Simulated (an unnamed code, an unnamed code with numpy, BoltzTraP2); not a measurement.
# Band extrema and thermoelectric coefficients of Ba2SeS (invented, alpha-NaFeO2 type), part 3 of 4

How do electrons and holes move in Ba2SeS (invented, alpha-NaFeO2 type)? Find the band edges, their curvature and the transport coefficients against doping.

unnamed code; DFT PBE, scalar-relativistic, plane waves, PAW.

So far, gap on the ground-state mesh (eV): step 2 (a first look on a coarse mesh) 2.10; step 3 (relaxing cell and atoms, k-mesh 9×9×9, smearing width 0.02 eV) 2.11.

### Step 7. Transport from the interpolated bands

The bands are interpolated by star functions and summed on a fine mesh. With rigid bands and one relaxation time τ, the Seebeck coefficient is free of τ and the conductivities scale with it.

This step: DFT PBE, scalar-relativistic, plane waves, PAW (unnamed code with numpy post-processing).

Numbers from this step:

```
hole density-of-states mass at 300 K     : 1.92 m_e, all valleys
electron density-of-states mass at 300 K : 1.1 m_e, all valleys; rough where light
gap used                                 : 2.080 eV
```

Rigid bands, constant relaxation time; rows that the mesh does not resolve are left out; y agrees with x. Transport, by row, the first 40 of 48 rows:

```
T (K)  doping (cm^-3, + holes)  mu - E_VBM (eV)  S x (uV/K)  S z (uV/K)  sigma/tau x (1/(Ω m s))  sigma/tau z (1/(Ω m s))  kappa_e/tau x (W/(m K s))  kappa_e/tau z (W/(m K s))  S² sigma/tau x (W/(m K² s))  S² sigma/tau z (W/(m K² s))  R_H, B along z (cm³/C)  Lorenz number (1e-8 V²/K²)  conductivity mass (m_e)  minority/majority carriers  mean S with tau ~ 1/DOS (uV/K)
  300                 -1.00e21            2.398       -32.9       -33.5                  5.81e19                  5.71e19                    4.13e14                    4.10e14                      6.28e10                      6.43e10                -0.00557                        2.38                    0.488                    3.40e-42                           -19.3
  300                 -3.00e20            2.223       -72.2       -71.7                  1.81e19                  1.81e19                    1.23e14                    1.22e14                      9.44e10                      9.30e10                 -0.0185                        2.26                    0.467                    1.00e-38                           -48.1
  300                 -1.00e20            2.142      -130.1      -131.1                  6.21e18                  6.16e18                    3.88e13                    3.84e13                      1.05e11                      1.06e11                 -0.0555                        2.08                    0.455                    6.80e-37                           -94.9
  300                 -3.00e19            2.091      -216.3      -217.7                  1.90e18                  1.87e18                    1.10e13                    1.09e13                      8.89e10                      8.87e10                  -0.185                        1.94                    0.447                    1.70e-35                          -174.2
  300                 -1.00e19            2.056      -305.5      -306.9                  6.37e17                  6.26e17                    3.59e12                    3.55e12                      5.95e10                      5.90e10                  -0.555                        1.88                    0.445                    1.90e-34                          -260.8
  300                 -3.00e18            2.022      -407.3      -408.7                  1.92e17                  1.88e17                    1.07e12                    1.05e12                      3.18e10                      3.14e10                   -1.85                        1.86                    0.444                    2.30e-33                          -361.6
  300                 -1.00e18            1.993      -501.4      -502.8                  6.39e16                  6.27e16                    3.54e11                    3.50e11                      1.61e10                      1.59e10                   -5.55                        1.85                    0.444                    2.20e-32                          -455.4
  300                 -1.00e17            1.934      -699.6        -701                  6.39e15                  6.27e15                    3.54e10                    3.50e10                       3.13e9                       3.08e9                   -55.5                        1.85                    0.444                    2.20e-30                          -653.5
  300                  1.00e17           0.1681       805.5       819.8                  2.86e15                  2.76e15                    1.97e10                    1.90e10                       1.86e9                       1.86e9                      44                        2.29                    0.996                    2.20e-30                           722.6
  300                  1.00e18           0.1084       607.3       621.5                  2.86e16                  2.76e16                    1.97e11                    1.90e11                      1.06e10                      1.07e10                    4.39                        2.29                    0.996                    2.20e-32                           524.4
  300                  3.00e18           0.0798         513       527.2                  8.58e16                  8.29e16                    5.90e11                    5.69e11                      2.26e10                      2.30e10                    1.46                        2.29                    0.997                    2.40e-33                           430.4
  300                  1.00e19            0.048       410.7       424.6                  2.85e17                  2.77e17                    1.97e12                    1.90e12                      4.81e10                      4.99e10                   0.433                        2.29                    0.998                    2.10e-34                           328.8
  300                  3.00e19           0.0176       319.9         333                  8.51e17                  8.33e17                    5.89e12                    5.69e12                      8.71e10                      9.23e10                    0.14                         2.3                        1                    2.20e-35                             240
  300                  1.00e20            -0.02       227.8       238.2                  2.79e18                  2.81e18                    1.96e13                    1.91e13                      1.45e11                      1.59e11                  0.0392                        2.31                     1.01                    1.50e-36                           153.1
  300                  3.00e20           -0.064       157.1       161.1                  8.18e18                  8.60e18                    5.92e13                    5.92e13                      2.02e11                      2.23e11                  0.0122                        2.37                     1.02                    9.20e-38                            88.8
  300                  1.00e21          -0.1332       105.5       102.5                  2.60e19                  2.76e19                    1.99e14                    2.07e14                      2.89e11                      2.90e11                 0.00383                        2.54                     1.06                    1.90e-39                            29.8
  600                 -1.00e21            2.391       -64.9       -65.8                  5.74e19                  5.67e19                    7.75e14                    7.73e14                      2.41e11                      2.46e11                -0.00557                        2.26                    0.493                    2.30e-21                           -39.9
  600                 -3.00e20            2.208      -129.3      -128.8                  1.80e19                  1.78e19                    2.22e14                    2.20e14                      3.00e11                      2.96e11                 -0.0185                        2.06                    0.472                    2.70e-19                           -93.6
  600                 -1.00e20            2.111        -207      -207.1                  6.09e18                  6.05e18                    7.11e13                    7.01e13                      2.61e11                      2.59e11                 -0.0556                        1.94                    0.464                    5.30e-18                          -164.2
  600                 -3.00e19            2.034      -303.8      -304.1                  1.84e18                  1.83e18                    2.09e13                    2.06e13                      1.70e11                      1.69e11                  -0.185                        1.88                     0.46                    7.80e-17                          -257.5
  600                 -1.00e19            1.973      -396.3      -396.8                  6.16e17                  6.10e17                    6.90e12                    6.80e12                      9.68e10                      9.61e10                  -0.556                        1.86                    0.459                    7.60e-16                            -349
  600                 -3.00e18            1.909      -499.4      -499.8                  1.85e17                  1.83e17                    2.06e12                    2.03e12                      4.62e10                      4.58e10                   -1.85                        1.86                    0.458                    8.70e-15                          -451.6
  600                 -1.00e18            1.852      -593.8      -594.3                  6.17e16                  6.11e16                    6.88e11                    6.77e11                      2.18e10                      2.16e10                   -5.56                        1.85                    0.458                    7.90e-14                          -545.9
  600                 -1.00e17            1.733      -792.1      -792.6                  6.17e15                  6.11e15                    6.87e10                    6.77e10                       3.87e9                       3.84e9                   -55.6                        1.85                    0.458                    7.90e-12                          -744.2
  600                  1.00e17           0.4113       944.5         945                  2.56e15                  2.63e15                    3.40e10                    3.22e10                       2.29e9                       2.35e9                    40.4                        2.15                     1.09                    7.90e-12                           838.5
  600                  1.00e18           0.2923       746.1       746.6                  2.56e16                  2.63e16                    3.40e11                    3.22e11                      1.43e10                      1.47e10                    4.04                        2.15                     1.09                    7.90e-14                           640.2
  600                  3.00e18           0.2354       651.5       652.1                  7.68e16                  7.89e16                    1.02e12                    9.67e11                      3.26e10                      3.35e10                    1.35                        2.15                     1.09                    8.80e-15                           545.6
  600                  1.00e19           0.1728       548.2       548.6                  2.56e17                  2.63e17                    3.39e12                    3.22e12                      7.69e10                      7.91e10                   0.403                        2.15                     1.09                    7.90e-16                           442.4
  600                  3.00e19           0.1152       454.6       454.7                  7.67e17                  7.88e17                    1.01e13                    9.63e12                      1.58e11                      1.63e11                   0.134                        2.15                     1.09                    8.60e-17                           349.1
  600                  1.00e20           0.0501       354.3       353.7                  2.54e18                  2.62e18                    3.34e13                    3.18e13                      3.19e11                      3.27e11                  0.0401                        2.13                      1.1                    7.30e-18                           249.7
  600                  3.00e20          -0.0141       268.4         266                  7.50e18                  7.77e18                    9.68e13                    9.31e13                      5.40e11                      5.50e11                  0.0133                         2.1                     1.11                    7.10e-19                           165.7
  600                  1.00e21          -0.0968       186.2         181                  2.39e19                  2.47e19                    2.90e14                    2.81e14                      8.30e11                      8.10e11                  0.0041                        1.98                     1.16                    4.30e-20                            88.5
  900                 -1.00e21             2.38       -94.4       -95.2                  5.66e19                  5.61e19                    1.09e15                    1.09e15                      5.04e11                      5.08e11                -0.00558                        2.15                    0.499                    3.40e-14                           -61.4
  900                 -3.00e20            2.182      -171.4      -171.4                  1.77e19                  1.75e19                    3.12e14                    3.11e14                      5.20e11                      5.15e11                 -0.0186                        1.96                    0.479                    1.50e-12                          -130.1
  900                 -1.00e20            2.064      -256.4      -256.4                  5.98e18                  5.93e18                    1.01e14                    1.01e14                      3.93e11                      3.90e11                 -0.0557                        1.88                    0.473                    2.00e-11                          -210.5
  900                 -3.00e19            1.958      -356.3      -356.4                  1.80e18                  1.79e18                    3.00e13                    2.98e13                      2.29e11                      2.27e11                  -0.186                        1.85                     0.47                    2.60e-10                          -308.5
  900                 -1.00e19             1.87      -449.9        -450                  6.02e17                  5.97e17                    9.97e12                    9.89e12                      1.22e11                      1.21e11                  -0.557                        1.84                    0.469                     2.50e-9                          -401.4
  900                 -3.00e18            1.775      -553.2      -553.4                  1.81e17                  1.79e17                    2.99e12                    2.96e12                      5.53e10                      5.49e10                   -1.86                        1.84                    0.469                     2.80e-8                          -504.5
  900                 -1.00e18             1.69      -647.8      -647.9                  6.02e16                  5.97e16                    9.96e11                    9.88e11                      2.53e10                      2.51e10                   -5.57                        1.84                    0.469                     2.50e-7                            -599
  900                 -1.00e17            1.511      -846.1      -846.3                  6.03e15                  5.97e15                    9.99e10                    9.91e10                       4.31e9                       4.28e9                   -55.7                        1.84                    0.469                     2.50e-5                          -797.4
```

Mean of the diagonal. Seebeck coefficient against p-type doping:

```
p-type doping (cm^-3)  300 K (μV/K)  600 K (μV/K)  900 K (μV/K)
               1.0e17           810           945          1010
               1.0e18           612           746           812
               3.0e18           518           652           717
               1.0e19           415           548           613
               3.0e19           324           455           519
               1.0e20           231           354           416
               3.0e20           158           268           324
               1.0e21           104           184           228
```

Density of states against energy, zero at the valence-band maximum; read off at these points:

```
energy (eV)  density of states (states/eV/cell)
      -1.50                                5.23
      -1.42                                6.41
      -1.40                                5.56
      -1.32                                6.82
      -1.30                                6.40
      -1.20                                4.79
      -1.10                                3.36
      -1.00                                12.4
      -0.90                                14.9
      -0.88                                15.3
      -0.80                                4.97
      -0.70                                10.3
      -0.64                                17.3
      -0.60                                13.8
      -0.50                                8.11
      -0.40                                8.97
      -0.30                                7.62
      -0.20                                4.65
      -0.10                                1.28
       0.00                               0.043
       0.10                                   0
       0.20                                   0
       0.30                                   0
       0.40                                   0
       0.50                                   0
       0.60                                   0
       0.70                                   0
       0.80                                   0
       0.90                                   0
       1.00                                   0
       1.10                                   0
       1.20                                   0
       1.30                                   0
       1.40                                   0
       1.50                                   0
       1.60                                   0
       1.70                                   0
       1.80                                   0
       1.90                                   0
       2.00                                   0
       2.10                               0.151
       2.20                               0.377
       2.30                               0.548
       2.40                               0.707
       2.50                               0.801
       2.60                               0.955
       2.70                                1.07
       2.80                                1.16
       2.90                                1.26
       3.00                                1.45
       3.10                                1.64
       3.20                                1.62
       3.30                                1.90
       3.40                                1.98
       3.50                                2.36
```

Settings: bands on 18×18×18 points, 3247 star functions (5 a point), sums on 120×120×120; no shift of the gap.

The thermal density-of-states mass of electrons, 1.1 mₑ, agrees with 1.1 mₑ from the curvature and the valley count.

Wall times in the study that this comes from, which may hold more runs than are used here (unnamed code, PBE, Ba2SeS, 4 atoms, cutoff 420 eV), all on 2 threads of AMD EPYC 9R45 (Zen 5), shared host:

| run | k-mesh | dense mesh | runs | wall time |
| --- | --- | --- | --- | --- |
| SCF | 6×6×6 | – | 1 | 1.4 s |
| cell relaxation | 9×9×9 | – | 2 | 17 to 20 s each |
| SCF, dense-mesh levels and bands, from a saved state | 9×9×9 | 18×18×18 | 1 | 19 s |
| SCF and states at listed k-points, from a saved state | 9×9×9 | – | 1 | 7.6 s |

(Continued in part 4 of 4.)

[Launcher and loader lines and one remark on files are left out of these logs.]

[Logs are printed without paths, hosts, clocks, repeated set-up lines and the standing remarks that a program may print on its own settings, such as how far it seeks lower states.]

[Hosts, paths, dates, database ids (printed as entryN), source tags and the programs' standing remarks are cut or masked in the printed files.]
